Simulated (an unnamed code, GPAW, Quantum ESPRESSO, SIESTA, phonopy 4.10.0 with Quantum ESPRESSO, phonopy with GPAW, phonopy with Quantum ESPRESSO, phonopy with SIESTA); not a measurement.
**LiY (Pm-3m): phonons from several programs**

Aim: the phonons of LiY (Pm-3m) from the forces of several programs and bases.

Method: DFT PBE, plane waves, GBRV ultrasoft pseudopotentials (first level), in Quantum ESPRESSO 7.5.

The structure was built from a prototype and need not be the compound's stable phase.

**1. Starting point**

Symmetry: Pm-3m, No. 221, cubic system. The conventional cell has a = 3.716 Å, b = 3.716 Å, c = 3.716 Å, α = 90.00°, β = 90.00°, γ = 90.00°. Nearest to Li lie 8 Y at 3.22 Å. Nearest to Y lie 8 Li at 3.22 Å. Farther neighbours are not listed.

**2. A first look**

A cheap run with smearing and empty bands tells whether the crystal has a gap, which sets the smearing width and the k meshes later on.

This step: DFT PBE, scalar-relativistic, plane waves, PAW; PAW set soft_1 (unnamed code).

Input file input.yaml:

```yaml
crystal:
  lattice:
    - [3.71568699, 0.0, 0.0]
    - [0.0, 3.71568699, 0.0]
    - [0.0, 0.0, 3.71568699]
  atoms:
    - { symbol: Li, position: [0.0, 0.0, 0.0] }
    - { symbol: "Y", position: [0.5, 0.5, 0.5] }
kpoints:
  mp_grid: { grid: [6, 6, 6] }
hamiltonian:
  xc: pbe
  pseudopotentials: { kind: paw, paw: { folder: soft_1 } }
scf:
  occupations: { method: gaussian, width: 0.1 }
output:
  forces: true
  stress: true
  eigenvalues: true
```

Command:

```sh
> dft run input.yaml --threads 4 --pin off --max-ram 9216MiB --backend cpu --events-out ev --progress --plain --runs-dir out
```

Numbers of over 12 decimals in the logs are rounded to 6 here.

The program printed:

```text
Engine: dft, x86_64-unknown-linux-gnu
Pseudopotentials: kind: paw
Pseudopotential: Li, paw, valence charge 3, recommended cutoff 420 eV (normal), soft_1/Li.paw
Pseudopotential: Y, paw, valence charge 11, recommended cutoff 420 eV (normal), soft_1/Y.paw
Functional definition: PBE
  parameter kappa = 0.804
  parameter beta = 0.066725
  exchange = pbe_x(kappa = kappa, mu = beta*pi^2/3)
  correlation = pbe_c(beta = beta)
Crystal: 2 atoms, lattice volume = 51.300 Å³
Basis set: ecut = 420 eV, 1021 PW (Γ), exchange–correlation on 50×50×50 points (8 copies of the dense FFT grid, shifted against one another)
Bands: 11, of which v1, the nominal top of the filled ones, is band 7 counted from 1 (6 counted from 0)
Symmetry: 48 space group operations
Space group: Pm-3m (ITA 221), of the structure as read, at distance tolerance 3.7e-5 Å
k-points: 20 of 216
Non-local potential: Li, projectors of the file, l = 0: 3, l = 1: 2, l = 2: 1
[...]
E_aug_tail   = 0.000285  (compensation charges beyond the density's cutoff)
  E_ewald      = -817.268962
  E_smearing   = -0.007365  (= −TS)
  E_closure    = -0.000000  (closes the sum)
  Σ components = -4053.121185   (vs F -4053.121185, Δ=0.00e0)
--- Forces (eV/Å), atoms counted from 1 ---
  atom   1  Li    -0.00000000     0.00000000    -0.00000000
  atom   2  Y      0.00000000    -0.00000000     0.00000000
  max |Σ_I F_I| component: 2.06e-29 eV/Å
--- Stress (GPa, compression-positive) ---
        0.171087      -0.000000      -0.000000
        0.000000       0.171087       0.000000
        0.000000       0.000000       0.171087
  P = ⅓ Tr σ = 0.1711 GPa (1.711 kbar)
--- Band table (eV; the first three rows and the last of 20) ---
  k-point 0: bands = [... 3 lower, -16.5111, -16.5111, 2.1596, 6.3619, 6.3619, 10.1666, 10.1666, 10.1666]
  k-point 1: bands = [... 3 lower, -16.5064, -16.5064, 2.4873, 6.3978, 6.4923, 9.3701, 9.3701, 10.2137]
  k-point 2: bands = [... 3 lower, -16.4970, -16.4970, 3.3031, 6.1054, 6.7857, 8.5153, 8.5153, 10.3110]
  k-point 19: bands = [... 3 lower, -16.6713, -16.6713, 5.5583, 5.5583, 5.5583, 10.8574, 10.8574, 10.8574]
[key lines of the parts left out:]
SCF converged after 6 iterations
Free energy (F): -4053.121185 eV
Fermi energy:    6.418737 eV
```

Run time: 2.5 s. Hardware: 4 threads of Intel Xeon at 2.50GHz (Skylake/Cascade Lake), shared host; peak memory 0.32 GiB; 2.5 s of CPU time.

Worked out from the results:

* pressure: 0.1711 GPa
* volume per atom: 25.65 Å³
* gap on the k-mesh: 0 eV

No gap opens on this mesh, so smearing is kept; the start stands at 0.17 GPa.

**3. The level's own cell, Quantum ESPRESSO PBE**

A level has its own equilibrium cell, which is sought here; levels that aren't relaxed below take the first one's cell. Plane waves with GBRV ultrasoft potentials: the basis doesn't move with the atoms and converges with the cutoff.

This step: DFT PBE, plane waves, GBRV ultrasoft pseudopotentials (Quantum ESPRESSO 7.5).

Input file relax.py:

```python
import os
import numpy as np
from ase.io import read, write
from ase.calculators.espresso import Espresso, EspressoProfile
from ase.constraints import FixSymmetry
from ase.optimize import BFGS
from ase.filters import FrechetCellFilter

def calculator(label):
    return Espresso(profile=EspressoProfile(command='mpirun -n 4 pw.x -nk 4', pseudo_dir=os.path.abspath('pseudo')), directory=label,
                    pseudopotentials={'Li': 'Li.upf', 'Y': 'Y.upf'}, kpts=(12, 12, 12),
                    input_data=dict(ecutwfc=61.0, ecutrho=366.0, occupations='smearing', smearing='fd', degauss=0.00735, conv_thr=1e-10,
                                    mixing_beta=0.7, electron_maxstep=200, tprnfor=True, tstress=True))

atoms = read('POSCAR')
atoms.set_constraint(FixSymmetry(atoms, symprec=1e-3))
atoms.calc = calculator('relax')
opt = BFGS(FrechetCellFilter(atoms), trajectory='relax.traj')
if not opt.run(fmax=0.002, steps=80):
    raise RuntimeError('relaxation not converged')
print('cell', atoms.cell.cellpar().round(4), 'volume per atom', round(atoms.get_volume() / len(atoms), 4))
```

Input file POSCAR:

```
Li Y 
 1.0000000000000000
     3.7156869900000000    0.0000000000000000    0.0000000000000000
     0.0000000000000000    3.7156869900000000    0.0000000000000000
     0.0000000000000000    0.0000000000000000    3.7156869900000000
 Li  Y  
   1   1
Direct
  0.0000000000000000  0.0000000000000000  0.0000000000000000
  0.5000000000000000  0.5000000000000000  0.5000000000000000
```

Command:

```sh
> python relax.py
```

The program printed:

```text
[clock times left out]
Step          Energy          fmax
BFGS:    0    -1459.517991        0.033207
BFGS:    1    -1459.518042        0.029671
BFGS:    2    -1459.518278        0.000142
cell [ 3.724  3.724  3.724 90.    90.    90.   ] volume per atom 25.822
```

Step by step:

| step | energy less that of the first step (eV) | volume (Å³) |
| --- | --- | --- |
| 1 | 0.0000 | 51.30 |
| 2 | -0.0001 | 51.34 |
| 3 | -0.0003 | 51.64 |

| conventional cell, symmetrised | before | after | change |
| --- | --- | --- | --- |
| a (Å) | 3.716 | 3.724 | +0.2 % |
| b (Å) | 3.716 | 3.724 | +0.2 % |
| c (Å) | 3.716 | 3.724 | +0.2 % |
| volume (Å³/atom) | 25.65 | 25.82 | +0.7 % |

The relaxed structure:

```
CELL_PARAMETERS angstrom
3.72397 0.00000 0.00000
0.00000 3.72397 0.00000
0.00000 0.00000 3.72397
ATOMIC_POSITIONS crystal
Li 0.00000 0.00000 0.00000
Y 0.50000 0.50000 0.50000
```

Numbers from this step:

```
volume per atom : 25.82 Å³
```

The cutoff is raised for this step, since the stress converges more slowly than the forces and a low one would shrink the cell.

**4. Displaced cells, Quantum ESPRESSO PBE (own cell)**

Moving one atom of a 2×2×2 supercell by 0.02 Å and reading all forces gives a row of force constants; symmetry keeps the number of cells small.

Input file forces.py:

```python
import os
import numpy as np
from ase.io import read, write
from ase.calculators.espresso import Espresso, EspressoProfile
from glob import glob

def calculator(label):
    return Espresso(profile=EspressoProfile(command='mpirun -n 4 pw.x -nk 4', pseudo_dir=os.path.abspath('pseudo')), directory=label,
                    pseudopotentials={'Li': 'Li.upf', 'Y': 'Y.upf'}, kpts=(5, 5, 5),
                    input_data=dict(ecutwfc=45.0, ecutrho=270.0, occupations='smearing', smearing='fd', degauss=0.00735, conv_thr=1e-10,
                                    mixing_beta=0.7, electron_maxstep=200, tprnfor=True, tstress=False))

forces = []
for name in sorted(glob('POSCAR-*')):
    atoms = read(name, format='vasp')
    atoms.calc = calculator(name.replace('POSCAR', 'disp'))
    forces.append(atoms.get_forces())
    print(name, 'energy', round(atoms.get_potential_energy(), 6), 'eV  largest force', round(float(abs(forces[-1]).max()), 5), 'eV/A', flush=True)
np.save('forces.npy', np.array(forces))
```

Input file POSCAR:

```
Li Y 
 1.0000000000000000
     3.7239749000000000    0.0000000000000000    0.0000000000000000
     0.0000000000000000    3.7239749000000000    0.0000000000000000
     0.0000000000000000    0.0000000000000000    3.7239749000000000
 Li  Y  
   1   1
Direct
  0.0000000000000000  0.0000000000000000  0.0000000000000000
  0.4999999999999999  0.4999999999999999  0.4999999999999999
```

Input file displace.py:

```python
import phonopy
from phonopy.interface.calculator import read_crystal_structure, write_supercells_with_displacements

cell, info = read_crystal_structure('POSCAR', interface_mode='vasp')
ph = phonopy.Phonopy(cell, supercell_matrix=[2, 2, 2], primitive_matrix='P')
ph.generate_displacements(distance=0.02)
write_supercells_with_displacements('vasp', ph.supercell, ph.supercells_with_displacements)
ph.save('phonopy_disp.yaml')
print(len(ph.supercells_with_displacements), 'displaced supercells of', len(ph.supercell), 'atoms')
```

Command:

```sh
> python displace.py
> python forces.py
```

The program printed:

```text
POSCAR-001 energy -11676.121777 eV  largest force 0.04315 eV/A
POSCAR-002 energy -11676.121623 eV  largest force 0.05631 eV/A
```

The largest force components lie between 0.043 and 0.056 eV/Å. The forces are taken at 45 Ry, well under the cutoff of the relaxation, so they carry a larger basis error.

**5. Force constants by phonopy, Quantum ESPRESSO PBE (own cell)**

Forces over shifts give the constants, symmetry fills in the rest, and the drift of the forces is removed so that the acoustic modes vanish at Γ. Only wavevectors that fit the supercell are exact.

Input file phonons.py:

```python
import numpy as np
import phonopy

ph = phonopy.load('phonopy_disp.yaml', produce_fc=False, is_nac=False)
f = np.load('forces.npy')
ph.forces = f - f.mean(axis=1, keepdims=True)
ph.produce_force_constants()
ph.symmetrize_force_constants()
ph.run_mesh([2, 2, 2], is_gamma_center=True)
for q, w, x in zip(ph.mesh.qpoints, ph.mesh.weights, ph.mesh.frequencies):
    print('q', np.round(q, 4), 'weight', w, 'THz', np.round(x, 3))
ph.run_mesh([15, 15, 15], is_gamma_center=True)
ph.run_thermal_properties(temperatures=[100, 300], cutoff_frequency=0.05)
for t, F, S, C in zip(*ph.thermal_properties.thermal_properties):
    print(f'T {t:.0f} K  F {F:.3f} kJ/mol  S {S:.3f} J/K/mol  Cv {C:.3f} J/K/mol')
```

Command:

```sh
> python phonons.py
```

The program printed:

```text
q [0. 0. 0.] weight 1 THz [-0.    -0.     0.     9.642  9.642  9.642]
q [-0.5  0.   0. ] weight 3 THz [2.454 2.454 2.618 8.171 9.429 9.429]
q [-0.5 -0.5  0. ] weight 3 THz [ 1.846  2.307  2.307  7.856  7.856 10.044]
q [-0.5 -0.5 -0.5] weight 1 THz [3.956 3.956 3.956 7.707 7.707 7.707]
T 100 K  F 5.641 kJ/mol  S 25.581 J/K/mol  Cv 29.048 J/K/mol
T 300 K  F -4.203 kJ/mol  S 68.209 J/K/mol  Cv 45.815 J/K/mol
```

Numbers from this step:

```
share of modes beyond 3i cm⁻¹ on the dense interpolated mesh       : 0
mean frequency                                                     : 186.7 cm⁻¹
Debye temperature (second moment)                                  : 401 K
logarithmic mean frequency                                         : 150.7 cm⁻¹
lowest frequency on the path                                       : 0 cm⁻¹
highest optical zone-centre mode (no LO-TO term)                   : 321.6 cm⁻¹
lowest optical zone-centre mode                                    : 321.6 cm⁻¹
lowest mode on the q mesh (acoustic ones at the zone centre apart) : 61.57 cm⁻¹
zero-point energy per atom                                         : 34.72 meV
heat capacity at 300 K                                             : 22.91 J/(mol atoms K)
vibrational entropy at 300 K                                       : 34.12 J/(mol atoms K)
```

No LO-TO term; unit eigenvectors of the mass-weighted matrix. The modes at Γ (shares of kinetic energy by element, %):

| mode | frequency (cm⁻¹) | symmetry | Li % | Y % |
| --- | --- | --- | --- | --- |
| 1 | 0.0 | T1u | 7 | 93 |
| 2 | 0.0 | T1u | 7 | 93 |
| 3 | 0.0 | T1u | 7 | 93 |
| 4 | 321.6 | T1u | 93 | 7 |
| 5 | 321.6 | T1u | 93 | 7 |
| 6 | 321.6 | T1u | 93 | 7 |

Displacements in mode 5 (321.6 cm⁻¹), the largest set to 1:
```
Li1  0.00  0.00  1.00
Y2   0.00  0.00 -0.08
```

Frequencies (cm⁻¹) at each irreducible wavevector; negative means imaginary. Frequencies by wavevector:

| q (fractions) | star | mode 1 | mode 2 | mode 3 | mode 4 | mode 5 | mode 6 |
| --- | --- | --- | --- | --- | --- | --- | --- |
| 0 0 0 | 1 | 0 | 0 | 0 | 321.6 | 321.6 | 321.6 |
| -0.5 0 0 | 3 | 81.85 | 81.85 | 87.33 | 272.6 | 314.5 | 314.5 |
| -0.5 -0.5 0 | 3 | 61.57 | 76.96 | 76.96 | 262.1 | 262.1 | 335 |
| -0.5 -0.5 -0.5 | 1 | 131.9 | 131.9 | 131.9 | 257.1 | 257.1 | 257.1 |

Phonopy, no LO-TO term. The phonon branches at the labelled points (cm⁻¹):

| point | branch 1 | branch 2 | branch 3 | branch 4 | branch 5 | branch 6 |
| --- | --- | --- | --- | --- | --- | --- |
| Γ | 0 | 0 | 0 | 322 | 322 | 322 |
| halfway | 56 | 57 | 57 | 299 | 318 | 318 |
| X | 82 | 82 | 87 | 273 | 314 | 314 |
| halfway | 72 | 80 | 85 | 267 | 289 | 325 |
| M | 62 | 77 | 77 | 262 | 262 | 335 |
| halfway | 50 | 66 | 86 | 290 | 298 | 322 |
| Γ | 0 | 0 | 0 | 322 | 322 | 322 |
| halfway | 77 | 77 | 93 | 291 | 296 | 296 |
| R | 132 | 132 | 132 | 257 | 257 | 257 |
| halfway | 87 | 97 | 98 | 263 | 292 | 295 |
| X | 82 | 82 | 87 | 273 | 314 | 314 |
| jump to R | 132 | 132 | 132 | 257 | 257 | 257 |
| halfway | 103 | 107 | 107 | 260 | 260 | 299 |
| M | 62 | 77 | 77 | 262 | 262 | 335 |

The phonon branches as a text plot (rows in cm⁻¹):

```
    328 |**        **********    **                            **
    314 |**********          ***** ****                ***    *
    300 |   *     **         **       ***           ***      *
    286 |    **     *      **           **         **       *
    272 |      ********  ***              **     **  ***** *
    258 |            *****                  *********     *******
    244 |
    230 |
    216 |
    202 |
    188 |
    174 |
    161 |
    147 |
    133 |                                     ***         *
    119 |                                  ***  ***        **
    105 |                                 *       ***       **
     91 |      *****      ***          ***         *******    *
     77 |     ************   *        * *            *****     **
     63 |   **       **********      * *                       **
     49 |                    ***    * *
     35 |  *                  ***    *
     21 | *                    *** **
      7 |*                       ***
         Γ      X      M          Γ            R        X|R     M
```

The phonon density of states has structure finer than the step of the table below, so its rows give means over 10 cm⁻¹, whole bins alone (the curve runs from -10 to 355 cm⁻¹). Peaks (cm⁻¹: height): Li 267.5: 0.0607, 276.7: 0.0502, 290.4: 0.0421, 317.9: 0.0645; Y 88.6: 0.0801.

Phonopy on the run's constants, 15x15x15 mesh, Gaussian sigma 2.6 cm-1. Table of phonon density of states by wavenumber; means over each step; values in 1/cm⁻¹/cell:

| wavenumber (cm⁻¹) | Li | Y |
| --- | --- | --- |
| 0 | 4.6e-6 | 7.5e-5 |
| 10 | 3.0e-5 | 4.0e-4 |
| 20 | 1.2e-4 | 0.00162 |
| 30 | 2.4e-4 | 0.00354 |
| 40 | 4.6e-4 | 0.00714 |
| 50 | 7.0e-4 | 0.0127 |
| 60 | 9.6e-4 | 0.0236 |
| 70 | 0.00133 | 0.0545 |
| 80 | 0.00138 | 0.0694 |
| 90 | 8.9e-4 | 0.0669 |
| 100 | 4.8e-4 | 0.0280 |
| 110 | 2.4e-4 | 0.0142 |
| 120 | 9.6e-5 | 0.00812 |
| 130 | 1.3e-5 | 0.00265 |
| 140 | 0 | 4.4e-5 |
| 150 | 0 | 0 |
| 160 | 0 | 0 |
| 170 | 0 | 0 |
| 180 | 0 | 0 |
| 190 | 0 | 0 |
| 200 | 0 | 0 |
| 210 | 0 | 0 |
| 220 | 0 | 0 |
| 230 | 0 | 0 |
| 240 | 0 | 0 |
| 250 | 6.6e-4 | 1.2e-5 |
| 260 | 0.0285 | 9.2e-4 |
| 270 | 0.0498 | 0.00132 |
| 280 | 0.0378 | 8.5e-4 |
| 290 | 0.0350 | 8.0e-4 |
| 300 | 0.0332 | 8.1e-4 |
| 310 | 0.0480 | 0.00110 |
| 320 | 0.0489 | 0.00111 |
| 330 | 0.0104 | 3.4e-5 |
| 340 | 6.0e-4 | 0 |

Harmonic thermodynamic functions per atom, summed by phonopy over a mesh off the zone centre; melting is ignored. Thermodynamic functions:

| T (K) | F_vib (meV/atom) | S (J/mol-atom/K) | C_V (J/mol-atom/K) |
| --- | --- | --- | --- |
| 0 | 34.72 | 0 | 0 |
| 50 | 33.88 | 4.998 | 8.343 |
| 100 | 29.22 | 12.8 | 14.53 |
| 200 | 9.17 | 25.21 | 20.83 |
| 300 | -21.82 | 34.12 | 22.91 |
| 400 | -60.82 | 40.84 | 23.75 |
| 500 | -106 | 46.19 | 24.17 |
| 600 | -156.2 | 50.62 | 24.4 |
| 700 | -210.7 | 54.4 | 24.54 |
| 800 | -268.8 | 57.68 | 24.63 |
| 900 | -330.1 | 60.58 | 24.7 |
| 1000 | -394.3 | 63.19 | 24.75 |

The lowest mode on the 2×2×2 mesh, acoustic ones at Γ apart, lies at 62 cm⁻¹.

**6. The level's own cell, GPAW PBE**

A level has its own equilibrium cell, which is sought here; levels that aren't relaxed below take the first one's cell. Plane waves don't move with the atoms and converge with the cutoff; the PAW setups add fixed atomic parts.

This step: DFT PBE, scalar-relativistic, plane waves, GPAW PAW setups (GPAW 26.7.0).

Input file relax.py:

```python
import os
import numpy as np
from ase.io import read, write
from gpaw import GPAW, PW, FermiDirac
from ase.constraints import FixSymmetry
from ase.optimize import BFGS
from ase.filters import FrechetCellFilter

def calculator(label):
    return GPAW(mode=PW(850), xc='PBE', kpts={'size': (12, 12, 12), 'gamma': True}, occupations=FermiDirac(0.1),
                convergence={'forces': 1e-4, 'density': 1e-7}, maxiter=200, txt=label + '.txt')

atoms = read('POSCAR')
atoms.set_constraint(FixSymmetry(atoms, symprec=1e-3))
atoms.calc = calculator('relax')
opt = BFGS(FrechetCellFilter(atoms), trajectory='relax.traj')
if not opt.run(fmax=0.002, steps=80):
    raise RuntimeError('relaxation not converged')
print('cell', atoms.cell.cellpar().round(4), 'volume per atom', round(atoms.get_volume() / len(atoms), 4))
```

POSCAR is that of step 4.

Command:

```sh
> mpirun -n 4 gpaw python relax.py
```

The program printed:

```text
[clock times left out]
Step          Energy          fmax
BFGS:    0       -6.383406        0.015571
BFGS:    1       -6.383416        0.013895
BFGS:    2       -6.383455        0.000023
cell [ 3.7278  3.7278  3.7278 90.     90.     90.    ] volume per atom 25.9022
cell [ 3.7278  3.7278  3.7278 90.     90.     90.    ] volume per atom 25.9022
cell [ 3.7278  3.7278  3.7278 90.     90.     90.    ] volume per atom 25.9022
cell [ 3.7278  3.7278  3.7278 90.     90.     90.    ] volume per atom 25.9022
```

The steps of the relaxation:

| step | energy less that of the first step (eV) | volume (Å³) |
| --- | --- | --- |
| 1 | 0.0000 | 51.64 |
| 2 | 0.0000 | 51.66 |
| 3 | 0.0000 | 51.80 |

| conventional cell, symmetrised | before | after | change |
| --- | --- | --- | --- |
| a (Å) | 3.724 | 3.728 | +0.1 % |
| b (Å) | 3.724 | 3.728 | +0.1 % |
| c (Å) | 3.724 | 3.728 | +0.1 % |
| volume (Å³/atom) | 25.82 | 25.90 | +0.3 % |

Final coordinates:

```
Li Y
1.0
     3.72782    0.00000    0.00000
     0.00000    3.72782    0.00000
     0.00000    0.00000    3.72782
Li Y
1 1
Direct
  0.00000 0.00000 0.00000
  0.50000 0.50000 0.50000
```

Worked out from the results:

```
volume per atom : 25.90 Å³
```

Its volume is 0.3 % above that of the first level. The cutoff is raised for this step, since the stress converges more slowly than the forces and a low one would shrink the cell.

**7. Displaced cells, GPAW PBE (own cell)**

Input file forces.py:

```python
import os
import numpy as np
from ase.io import read, write
from gpaw import GPAW, PW, FermiDirac
from glob import glob
from ase.parallel import parprint, world

def calculator(label):
    return GPAW(mode=PW(650), xc='PBE', kpts={'size': (5, 5, 5), 'gamma': True}, occupations=FermiDirac(0.1),
                convergence={'forces': 1e-4, 'density': 1e-7}, maxiter=200, txt=label + '.txt')

forces = []
for name in sorted(glob('POSCAR-*')):
    atoms = read(name, format='vasp')
    atoms.calc = calculator(name.replace('POSCAR', 'disp'))
    forces.append(atoms.get_forces())
    parprint(name, 'energy', round(atoms.get_potential_energy(), 6), 'eV  largest force', round(float(abs(forces[-1]).max()), 5), 'eV/A', flush=True)
if world.rank == 0:
    np.save('forces.npy', np.array(forces))
```

Input file POSCAR:

```
Li Y 
 1.0000000000000000
     3.7278242999999995    0.0000000000000000    0.0000000000000000
     0.0000000000000000    3.7278242999999995    0.0000000000000000
     0.0000000000000000    0.0000000000000000    3.7278242999999995
 Li  Y  
   1   1
Direct
  0.0000000000000000  0.0000000000000000  0.0000000000000000
  0.5000000000000000  0.5000000000000000  0.5000000000000000
```

displace.py is that of step 4.

Command:

```sh
> python displace.py
> mpirun -n 4 gpaw python forces.py
```

The program printed:

```text
POSCAR-001 energy -50.727353 eV  largest force 0.04331 eV/A
POSCAR-002 energy -50.727234 eV  largest force 0.05626 eV/A
```

Numbers from this step:

```
net force left over, by displaced cell : 0, 0 eV/Å
```

The largest force components lie between 0.043 and 0.056 eV/Å. The forces are taken at 650 eV, well under the cutoff of the relaxation, so they carry a larger basis error.

[end of part 1 of 3]

[Host names and launcher messages were left out of these logs when they were recorded.]

[Logs are printed without paths, hosts, clocks, repeated set-up lines and the standing remarks that a program may print on its own settings, such as how far it seeks lower states.]

[Hosts, paths, dates, database ids (printed as entryN), source tags and the programs' standing remarks are cut or masked in the printed files.]
